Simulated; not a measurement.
# Thickness series of a Ti/MgO/Ti junction, part 5 of 6

Aim: the conductance of Ti/MgO/Ti junctions as the barrier thickens. Both electrodes are Ti hcp(0001); the barrier is MgO rock salt(111) (Mg and O faces). In the first transport cell, after relaxation, the nearest pair of electrode and barrier is Ti–Mg at 3.12 Å, at a slant, at the lower face and Ti–O at 1.83 Å, along the normal, at the upper one. All share a net of side 2.93 Å, which strains the lower electrode by +0.0 % and the barrier by -2.5 %, against typed lattice constants near PBE's. The first steps treat the bulk electrodes alone.

PBE DFT, plane waves, PAW files (the session's first sound run).

So far, transmission at the Fermi level (a spin, zone mean): step 4 (the open system: T(E)) 1.1e-4; step 5 (conductance on a fine mesh, atomic planes in the barrier 4, gap between the …) 0.00183; step 6 (conductance, 28 atoms) 1.5e-4. Also channels of the lower lead: step 4 0.593; step 6 0.648.

**8. Conductance on a fine mesh, atomic planes in the barrier 12, gap between the electrodes 18 Å**

Level of this step: PBE DFT, plane waves, PAW files; ballistic transmission by layer matching between semi-infinite leads.

System of this step: Ti/MgO/Ti. The cell holds 34 atoms: 22 Ti, 6 Mg and 6 O. Cell: a = 2.930 Å, b = 2.930 Å, c = 78.592 Å, α = 90.0°, β = 90.0°, γ = 120.0°. Regions: left electrode, 11 atoms (11 Ti); barrier, 12 atoms (6 Mg and 6 O); right electrode, 11 atoms (11 Ti). Vacuum lies along c.

Barrier layers are added or taken out in the middle, and the relaxed faces stay.

File input.yaml:

```yaml
crystal:
  lattice:
    - [2.93, 0.0, 0.0]
    - [-1.465, 2.5374544331, 0.0]
    - [0.0, 0.0, 78.5917792435]
  atoms:
    - { symbol: Ti, position: [0.0, 0.0, 0.0890678398] }
    - { symbol: Ti, position: [0.33333333, 0.66666667, 0.1187585857] }
    - { symbol: Ti, position: [0.0, 0.0, 0.1484493317] }
    - { symbol: Ti, position: [0.33333333, 0.66666667, 0.1781400777] }
    - { symbol: Ti, position: [0.0, 0.0, 0.2078308237] }
    - { symbol: Ti, position: [0.33333333, 0.66666667, 0.2375215697] }
    - { symbol: Ti, position: [0.0, 0.0, 0.2672123157] }
    - { symbol: Ti, position: [0.33333333, 0.66666667, 0.2969030617] }
    - { symbol: Ti, position: [0.0, 0.0, 0.3265938077] }
    - { symbol: Ti, position: [0.33333333, 0.66666667, 0.3562845537] }
    - { symbol: Ti, position: [0.0, 0.0, 0.3848779377] }
    - { symbol: Mg, position: [0.33333333, 0.66666667, 0.4181962319] }
    - { symbol: O, position: [0.66666667, 0.33333333, 0.4338748507] }
    - { symbol: Mg, position: [0.0, 0.0, 0.4501789591] }
    - { symbol: O, position: [0.33333333, 0.66666667, 0.4653640819] }
    - { symbol: Mg, position: [0.66666667, 0.33333333, 0.4817444629] }
    - { symbol: O, position: [0.0, 0.0, 0.4969295857] }
    - { symbol: Mg, position: [0.33333333, 0.66666667, 0.5133099667] }
    - { symbol: O, position: [0.66666667, 0.33333333, 0.5284950895] }
    - { symbol: Mg, position: [0.0, 0.0, 0.5448754705] }
    - { symbol: O, position: [0.33333333, 0.66666667, 0.5600605933] }
    - { symbol: Mg, position: [0.66666667, 0.33333333, 0.5764409743] }
    - { symbol: O, position: [0.0, 0.0, 0.5905441225] }
    - { symbol: Ti, position: [0.0, 0.0, 0.6138665076] }
    - { symbol: Ti, position: [0.33333333, 0.66666667, 0.6437154463] }
    - { symbol: Ti, position: [0.0, 0.0, 0.6734061923] }
    - { symbol: Ti, position: [0.33333333, 0.66666667, 0.7030969383] }
    - { symbol: Ti, position: [0.0, 0.0, 0.7327876843] }
    - { symbol: Ti, position: [0.33333333, 0.66666667, 0.7624784303] }
    - { symbol: Ti, position: [0.0, 0.0, 0.7921691763] }
    - { symbol: Ti, position: [0.33333333, 0.66666667, 0.8218599223] }
    - { symbol: Ti, position: [0.0, 0.0, 0.8515506683] }
    - { symbol: Ti, position: [0.33333333, 0.66666667, 0.8812414143] }
    - { symbol: Ti, position: [0.0, 0.0, 0.9109321602] }
kpoints:
  mp_grid: { grid: [12, 12, 1] }
scf:
  occupations: { method: fermi_dirac, width: 0.1 }
  max_iter: 150
hamiltonian:
  xc: pbe
output:
  transmission:
    kmesh: [36, 36]
    e_range: [-0.26, 0.27]
    de: 0.0375
    leads: [[4, 6], [28, 30]]
```

Command:

```bash
$ dft run input.yaml --threads 4 --pin off --max-ram 12288MiB --backend cpu --events-out ev --progress --plain --runs-dir out
```

Numbers of over 12 decimals in the logs are rounded to 6 here.

What it wrote:

```text
[...]
Crystal: 34 atoms, lattice volume = 584.310 Å³
Basis set: ecut = 420 eV, 11279 PW (Γ)
Bands: 216, of which v1, the nominal top of the filled ones, is band 180 counted from 1 (179 counted from 0)
Symmetry: 6 space group operations
[...]
k-points: 19 of 144 (time reversal used)
[...]
channels       : 6.481481e-1 a spin
[...]
slowest decay  : 0.0084 /Å at (0.1389, 0.0833)
[...]
filled         : 34.8 meV under the level at which it is neutral
    channels       : 6.666667e-1 a spin
[...]
slowest decay  : 0.0229 /Å at (0.2222, 0.2222)
  junction   : crystal 0 to crystal 1, 18.20 to 57.12 Å
    transmission   : 3.751164e-7 a spin
[...]
resistance     : 2.5911e3 Ω µm² beyond half of each lead's own
[key lines of the parts left out:]
SCF converged after 11 iterations
Free energy (F): -69954.562441 eV
Fermi energy:    10.268377 eV
```

It took 5.2 min on 4 threads of Arm Neoverse V2, shared host; peak memory 3.4 GiB.

One spin. The transmission, zone mean by energy, zero at the Fermi level:

| energy (eV) | transmission, zone mean |
| --- | --- |
| -0.260 | 7.2e-8 |
| -0.223 | 9.0e-8 |
| -0.185 | 1.1e-7 |
| -0.147 | 1.4e-7 |
| -0.110 | 1.8e-7 |
| -0.072 | 2.3e-7 |
| -0.035 | 3.0e-7 |
| 0.003 | 3.8e-7 |
| 0.040 | 4.5e-7 |
| 0.077 | 4.8e-7 |
| 0.115 | 5.5e-7 |
| 0.152 | 6.1e-7 |
| 0.190 | 6.4e-7 |
| 0.228 | 6.6e-7 |
| 0.265 | 6.4e-7 |

G = 3.9e8 S/m² (1/G = 2591 Ω µm²), 0.021 times the step before of this kind. Apart from band edges and resonances, the largest error estimate is 56 %, from the leads' potential steps. For edges and narrow resonances that could lie between the energies solved the program puts 2997 %, while dropping every other energy moves G by 1.7 %. In the worse lead the potential repeats within 53 meV, which the program flags as too much for a lead, so G carries that doubt.

**9. Conductance, atomic planes in the barrier 14, gap between the electrodes 20.48 Å**

System of this step: Ti/MgO/Ti. The cell holds 36 atoms: 22 Ti, 7 Mg and 7 O. Cell: a = 2.930 Å, b = 2.930 Å, c = 81.073 Å, α = 90.0°, β = 90.0°, γ = 120.0°. Regions: left electrode, 11 atoms (11 Ti); barrier, 14 atoms (7 Mg and 7 O); right electrode, 11 atoms (11 Ti). Vacuum lies along c.

Barrier layers are added or taken out in the middle, and the relaxed faces stay.

File input.yaml:

```yaml
crystal:
  lattice:
    - [2.93, 0.0, 0.0]
    - [-1.465, 2.5374544331, 0.0]
    - [0.0, 0.0, 81.0725683499]
  atoms:
    - { symbol: Ti, position: [0.0, 0.0, 0.0863423985] }
    - { symbol: Ti, position: [0.33333333, 0.66666667, 0.1151246191] }
    - { symbol: Ti, position: [0.0, 0.0, 0.1439068398] }
    - { symbol: Ti, position: [0.33333333, 0.66666667, 0.1726890605] }
    - { symbol: Ti, position: [0.0, 0.0, 0.2014712812] }
    - { symbol: Ti, position: [0.33333333, 0.66666667, 0.2302535019] }
    - { symbol: Ti, position: [0.0, 0.0, 0.2590357226] }
    - { symbol: Ti, position: [0.33333333, 0.66666667, 0.2878179433] }
    - { symbol: Ti, position: [0.0, 0.0, 0.316600164] }
    - { symbol: Ti, position: [0.33333333, 0.66666667, 0.3453823847] }
    - { symbol: Ti, position: [0.0, 0.0, 0.3731008223] }
    - { symbol: Mg, position: [0.33333333, 0.66666667, 0.4053995897] }
    - { symbol: O, position: [0.66666667, 0.33333333, 0.4205984488] }
    - { symbol: Mg, position: [0.0, 0.0, 0.4364036578] }
    - { symbol: O, position: [0.33333333, 0.66666667, 0.4511241217] }
    - { symbol: Mg, position: [0.66666667, 0.33333333, 0.4670032694] }
    - { symbol: O, position: [0.0, 0.0, 0.4817237333] }
    - { symbol: Mg, position: [0.33333333, 0.66666667, 0.4976028811] }
    - { symbol: O, position: [0.66666667, 0.33333333, 0.512323345] }
    - { symbol: Mg, position: [0.0, 0.0, 0.5282024927] }
    - { symbol: O, position: [0.33333333, 0.66666667, 0.5429229566] }
    - { symbol: Mg, position: [0.66666667, 0.33333333, 0.5588021044] }
    - { symbol: O, position: [0.0, 0.0, 0.5735225682] }
    - { symbol: Mg, position: [0.33333333, 0.66666667, 0.589401716] }
    - { symbol: O, position: [0.66666667, 0.33333333, 0.6030733133] }
    - { symbol: Ti, position: [0.66666667, 0.33333333, 0.6256820425] }
    - { symbol: Ti, position: [0.0, 0.0, 0.6546176153] }
    - { symbol: Ti, position: [0.66666667, 0.33333333, 0.683399836] }
    - { symbol: Ti, position: [0.0, 0.0, 0.7121820567] }
    - { symbol: Ti, position: [0.66666667, 0.33333333, 0.7409642774] }
    - { symbol: Ti, position: [0.0, 0.0, 0.7697464981] }
    - { symbol: Ti, position: [0.66666667, 0.33333333, 0.7985287188] }
    - { symbol: Ti, position: [0.0, 0.0, 0.8273109395] }
    - { symbol: Ti, position: [0.66666667, 0.33333333, 0.8560931602] }
    - { symbol: Ti, position: [0.0, 0.0, 0.8848753809] }
    - { symbol: Ti, position: [0.66666667, 0.33333333, 0.9136576015] }
kpoints:
  mp_grid: { grid: [12, 12, 1] }
scf:
  occupations: { method: fermi_dirac, width: 0.1 }
  max_iter: 150
hamiltonian:
  xc: pbe
output:
  transmission:
    kmesh: [36, 36]
    e_range: [-0.26, 0.27]
    de: 0.0375
    leads: [[4, 6], [30, 32]]
```

What it wrote:

```text
[...]
Crystal: 36 atoms, lattice volume = 602.754 Å³
Basis set: ecut = 420 eV, 11635 PW (Γ)
Bands: 226, of which v1, the nominal top of the filled ones, is band 188 counted from 1 (187 counted from 0)
Symmetry: 6 space group operations
[...]
k-points: 19 of 144 (time reversal used)
[...]
channels       : 6.481481e-1 a spin
[...]
slowest decay  : 0.0083 /Å at (0.1389, 0.0833)
[...]
filled         : 34.8 meV under the level at which it is neutral
    channels       : 6.666667e-1 a spin
[...]
slowest decay  : 0.0229 /Å at (0.2222, 0.2222)
  junction   : crystal 0 to crystal 1, 18.20 to 59.60 Å
    transmission   : 6.038881e-8 a spin
[...]
resistance     : 1.5972e4 Ω µm² beyond half of each lead's own
[key lines of the parts left out:]
SCF converged after 11 iterations
Free energy (F): -72448.662414 eV
Fermi energy:    10.300778 eV
```

Wall time 6.6 min (4 threads); peak memory 3.7 GiB.

G = 6.3e7 S/m² (1/G = 15972 Ω µm²), 0.16 times the step before of this kind. Apart from band edges and resonances, the largest error estimate is 50 %, from the leads' potential steps. For edges and narrow resonances that could lie between the energies solved the program puts 10554 %, while dropping every other energy moves G by 1.6 %. In the worse lead the potential repeats within 53 meV, which the program flags as too much for a lead, so G carries that doubt.

**10. Conductance, atomic planes in the barrier 16, gap between the electrodes 22.96 Å**

System of this step: Ti/MgO/Ti. The cell holds 38 atoms: 22 Ti, 8 Mg and 8 O. Its edges and angles: a = 2.930 Å, b = 2.930 Å, c = 83.553 Å, α = 90.0°, β = 90.0°, γ = 120.0°. Regions: left electrode, 11 atoms (11 Ti); barrier, 16 atoms (8 Mg and 8 O); right electrode, 11 atoms (11 Ti). Vacuum lies along c.

Barrier layers are added or taken out in the middle, and the relaxed faces stay.

File input.yaml:

```yaml
crystal:
  lattice:
    - [2.93, 0.0, 0.0]
    - [-1.465, 2.5374544331, 0.0]
    - [0.0, 0.0, 83.5533574562]
  atoms:
    - { symbol: Ti, position: [0.0, 0.0, 0.0837787997] }
    - { symbol: Ti, position: [0.33333333, 0.66666667, 0.1117064453] }
    - { symbol: Ti, position: [0.0, 0.0, 0.1396340909] }
    - { symbol: Ti, position: [0.33333333, 0.66666667, 0.1675617365] }
    - { symbol: Ti, position: [0.0, 0.0, 0.1954893821] }
    - { symbol: Ti, position: [0.33333333, 0.66666667, 0.2234170276] }
    - { symbol: Ti, position: [0.0, 0.0, 0.2513446732] }
    - { symbol: Ti, position: [0.33333333, 0.66666667, 0.2792723188] }
    - { symbol: Ti, position: [0.0, 0.0, 0.3071999644] }
    - { symbol: Ti, position: [0.33333333, 0.66666667, 0.33512761] }
    - { symbol: Ti, position: [0.0, 0.0, 0.3620230573] }
    - { symbol: Mg, position: [0.33333333, 0.66666667, 0.3933628395] }
    - { symbol: O, position: [0.66666667, 0.33333333, 0.4081104282] }
    - { symbol: Mg, position: [0.0, 0.0, 0.4234463635] }
    - { symbol: O, position: [0.33333333, 0.66666667, 0.437729761] }
    - { symbol: Mg, position: [0.66666667, 0.33333333, 0.4531374398] }
    - { symbol: O, position: [0.0, 0.0, 0.4674208372] }
    - { symbol: Mg, position: [0.33333333, 0.66666667, 0.482828516] }
    - { symbol: O, position: [0.66666667, 0.33333333, 0.4971119135] }
    - { symbol: Mg, position: [0.0, 0.0, 0.5125195923] }
    - { symbol: O, position: [0.33333333, 0.66666667, 0.5268029897] }
    - { symbol: Mg, position: [0.66666667, 0.33333333, 0.5422106685] }
    - { symbol: O, position: [0.0, 0.0, 0.5564940659] }
    - { symbol: Mg, position: [0.33333333, 0.66666667, 0.5719017447] }
    - { symbol: O, position: [0.66666667, 0.33333333, 0.5861851422] }
    - { symbol: Mg, position: [0.0, 0.0, 0.601592821] }
    - { symbol: O, position: [0.33333333, 0.66666667, 0.6148584938] }
    - { symbol: Ti, position: [0.33333333, 0.66666667, 0.6367959456] }
    - { symbol: Ti, position: [0.66666667, 0.33333333, 0.66487239] }
    - { symbol: Ti, position: [0.33333333, 0.66666667, 0.6928000356] }
    - { symbol: Ti, position: [0.66666667, 0.33333333, 0.7207276812] }
    - { symbol: Ti, position: [0.33333333, 0.66666667, 0.7486553268] }
    - { symbol: Ti, position: [0.66666667, 0.33333333, 0.7765829724] }
    - { symbol: Ti, position: [0.33333333, 0.66666667, 0.8045106179] }
    - { symbol: Ti, position: [0.66666667, 0.33333333, 0.8324382635] }
    - { symbol: Ti, position: [0.33333333, 0.66666667, 0.8603659091] }
    - { symbol: Ti, position: [0.66666667, 0.33333333, 0.8882935547] }
    - { symbol: Ti, position: [0.33333333, 0.66666667, 0.9162212003] }
kpoints:
  mp_grid: { grid: [12, 12, 1] }
scf:
  occupations: { method: fermi_dirac, width: 0.1 }
  max_iter: 150
hamiltonian:
  xc: pbe
output:
  transmission:
    kmesh: [36, 36]
    e_range: [-0.26, 0.27]
    de: 0.0375
    leads: [[4, 6], [32, 34]]
```

What it wrote:

```text
[...]
Crystal: 38 atoms, lattice volume = 621.198 Å³
Basis set: ecut = 420 eV, 12015 PW (Γ)
Bands: 236, of which v1, the nominal top of the filled ones, is band 196 counted from 1 (195 counted from 0)
Symmetry: 6 space group operations
[...]
k-points: 19 of 144 (time reversal used)
[...]
channels       : 6.666667e-1 a spin
[...]
slowest decay  : 0.0263 /Å at (0.2222, 0.2222)
[...]
filled         : 35.2 meV under the level at which it is neutral
    channels       : 6.666667e-1 a spin
[...]
slowest decay  : 0.0243 /Å at (0.2222, 0.2222)
  junction   : crystal 0 to crystal 1, 19.14 to 63.02 Å
    transmission   : 1.030948e-8 a spin
[...]
resistance     : 9.4516e4 Ω µm² beyond half of each lead's own
[key lines of the parts left out:]
SCF converged after 11 iterations
Free energy (F): -74942.762169 eV
Fermi energy:    10.331314 eV
```

The job ended after 5.7 min (4 threads; peak memory 4 GiB).

One spin. Transmission, zone mean against energy, zero at the Fermi level:

| energy (eV) | transmission, zone mean |
| --- | --- |
| -0.260 | 8.7e-10 |
| -0.223 | 1.2e-9 |
| -0.185 | 1.7e-9 |
| -0.147 | 2.5e-9 |
| -0.110 | 3.5e-9 |
| -0.072 | 5.1e-9 |
| -0.035 | 7.3e-9 |
| 0.003 | 1.0e-8 |
| 0.040 | 1.3e-8 |
| 0.077 | 1.5e-8 |
| 0.115 | 1.8e-8 |
| 0.152 | 2.0e-8 |
| 0.190 | 2.2e-8 |
| 0.228 | 2.3e-8 |
| 0.265 | 2.4e-8 |

G = 1.1e7 S/m² (1/G = 94518 Ω µm²), 0.17 times the step before of this kind. Apart from band edges and resonances, the largest error estimate is 26 %, from the leads' distance from neutrality. For edges and narrow resonances that could lie between the energies solved the program puts 9463 %, while dropping every other energy moves G by 1.8 %. In the worse lead the potential repeats within 14 meV, which the program lets pass, though it still puts 22 % of error on the junction's conductance through them.

**11. Conductance on a fine mesh, atomic planes in the barrier 18, gap between the electrodes 25.44 Å**

System of this step: Ti/MgO/Ti. The cell holds 40 atoms: 22 Ti, 9 Mg and 9 O. Its edges and angles: a = 2.930 Å, b = 2.930 Å, c = 86.034 Å, α = 90.0°, β = 90.0°, γ = 120.0°. Regions: left electrode, 11 atoms (11 Ti); barrier, 18 atoms (9 Mg and 9 O); right electrode, 11 atoms (11 Ti). Vacuum lies along c.

Barrier layers are added or taken out in the middle, and the relaxed faces stay.

File input.yaml:

```yaml
crystal:
  lattice:
    - [2.93, 0.0, 0.0]
    - [-1.465, 2.5374544331, 0.0]
    - [0.0, 0.0, 86.0341465626]
  atoms:
    - { symbol: Ti, position: [0.0, 0.0, 0.0813630434] }
    - { symbol: Ti, position: [0.33333333, 0.66666667, 0.1084853971] }
    - { symbol: Ti, position: [0.0, 0.0, 0.1356077508] }
    - { symbol: Ti, position: [0.33333333, 0.66666667, 0.1627301045] }
    - { symbol: Ti, position: [0.0, 0.0, 0.1898524582] }
    - { symbol: Ti, position: [0.33333333, 0.66666667, 0.216974812] }
    - { symbol: Ti, position: [0.0, 0.0, 0.2440971657] }
    - { symbol: Ti, position: [0.33333333, 0.66666667, 0.2712195194] }
    - { symbol: Ti, position: [0.0, 0.0, 0.2983418731] }
    - { symbol: Ti, position: [0.33333333, 0.66666667, 0.3254642268] }
    - { symbol: Ti, position: [0.0, 0.0, 0.3515841457] }
    - { symbol: Mg, position: [0.33333333, 0.66666667, 0.3820202472] }
    - { symbol: O, position: [0.66666667, 0.33333333, 0.3963425901] }
    - { symbol: Mg, position: [0.0, 0.0, 0.4112363148] }
    - { symbol: O, position: [0.33333333, 0.66666667, 0.4251078514] }
    - { symbol: Mg, position: [0.66666667, 0.33333333, 0.4400712507] }
    - { symbol: O, position: [0.0, 0.0, 0.4539427873] }
    - { symbol: Mg, position: [0.33333333, 0.66666667, 0.4689061867] }
    - { symbol: O, position: [0.66666667, 0.33333333, 0.4827777233] }
    - { symbol: Mg, position: [0.0, 0.0, 0.4977411226] }
    - { symbol: O, position: [0.33333333, 0.66666667, 0.5116126592] }
    - { symbol: Mg, position: [0.66666667, 0.33333333, 0.5265760586] }
    - { symbol: O, position: [0.0, 0.0, 0.5404475952] }
    - { symbol: Mg, position: [0.33333333, 0.66666667, 0.5554109945] }
    - { symbol: O, position: [0.66666667, 0.33333333, 0.5692825312] }
    - { symbol: Mg, position: [0.0, 0.0, 0.5842459305] }
    - { symbol: O, position: [0.33333333, 0.66666667, 0.5981174671] }
    - { symbol: Mg, position: [0.66666667, 0.33333333, 0.6130808665] }
    - { symbol: O, position: [0.0, 0.0, 0.6259640245] }
    - { symbol: Ti, position: [0.0, 0.0, 0.6472689112] }
    - { symbol: Ti, position: [0.33333333, 0.66666667, 0.6745357732] }
    - { symbol: Ti, position: [0.0, 0.0, 0.7016581269] }
    - { symbol: Ti, position: [0.33333333, 0.66666667, 0.7287804806] }
    - { symbol: Ti, position: [0.0, 0.0, 0.7559028343] }
    - { symbol: Ti, position: [0.33333333, 0.66666667, 0.783025188] }
    - { symbol: Ti, position: [0.0, 0.0, 0.8101475418] }
    - { symbol: Ti, position: [0.33333333, 0.66666667, 0.8372698955] }
    - { symbol: Ti, position: [0.0, 0.0, 0.8643922492] }
    - { symbol: Ti, position: [0.33333333, 0.66666667, 0.8915146029] }
    - { symbol: Ti, position: [0.0, 0.0, 0.9186369566] }
kpoints:
  mp_grid: { grid: [12, 12, 1] }
scf:
  occupations: { method: fermi_dirac, width: 0.1 }
  max_iter: 150
hamiltonian:
  xc: pbe
output:
  transmission:
    kmesh: [36, 36]
    e_range: [-0.26, 0.27]
    de: 0.0375
    leads: [[4, 6], [34, 36]]
```

What it wrote:

```text
[...]
Crystal: 40 atoms, lattice volume = 639.642 Å³
Basis set: ecut = 420 eV, 12347 PW (Γ)
Bands: 245, of which v1, the nominal top of the filled ones, is band 204 counted from 1 (203 counted from 0)
Symmetry: 6 space group operations
[...]
k-points: 19 of 144 (time reversal used)
[...]
channels       : 6.481481e-1 a spin
[...]
slowest decay  : 0.0084 /Å at (0.1389, 0.0833)
[...]
filled         : 34.8 meV under the level at which it is neutral
    channels       : 6.666667e-1 a spin
[...]
slowest decay  : 0.0229 /Å at (0.2222, 0.2222)
  junction   : crystal 0 to crystal 1, 18.20 to 64.56 Å
    transmission   : 1.756466e-9 a spin
[...]
resistance     : 5.4249e5 Ω µm² beyond half of each lead's own
[key lines of the parts left out:]
SCF converged after 10 iterations
Free energy (F): -77436.862410 eV
Fermi energy:    10.360103 eV
```

It took 6 min on 4 threads; peak memory 4.2 GiB.

One spin. Table of transmission, zone mean by energy, zero at the Fermi level:

```
energy (eV)  transmission, zone mean
     -0.260                  1.0e-10
     -0.223                  1.5e-10
     -0.185                  2.2e-10
     -0.147                  3.5e-10
     -0.110                  5.1e-10
     -0.072                  7.8e-10
     -0.035                   1.2e-9
      0.003                   1.8e-9
      0.040                   2.4e-9
      0.077                   2.7e-9
      0.115                   3.4e-9
      0.152                   3.9e-9
      0.190                   4.3e-9
      0.228                   4.6e-9
      0.265                   4.7e-9
```

G = 1.8e6 S/m² (1/G = 5.4e5 Ω µm²), 0.17 times the step before of this kind. Apart from band edges and resonances, the largest error estimate is 55 %, from the leads' potential steps. For edges and narrow resonances that could lie between the energies solved the program puts 1.3e5 %, while dropping every other energy moves G by 2 %. In the worse lead the potential repeats within 53 meV, which the program flags as too much for a lead, so G carries that doubt.

(Continued in part 6 of 6.)

[Logs are printed without paths, hosts, clocks, repeated set-up lines and the standing remarks that a program may print on its own settings, such as how far it seeks lower states.]

[Hosts, paths, dates, database ids (printed as entryN), source tags and the programs' standing remarks are cut or masked in the printed files.]
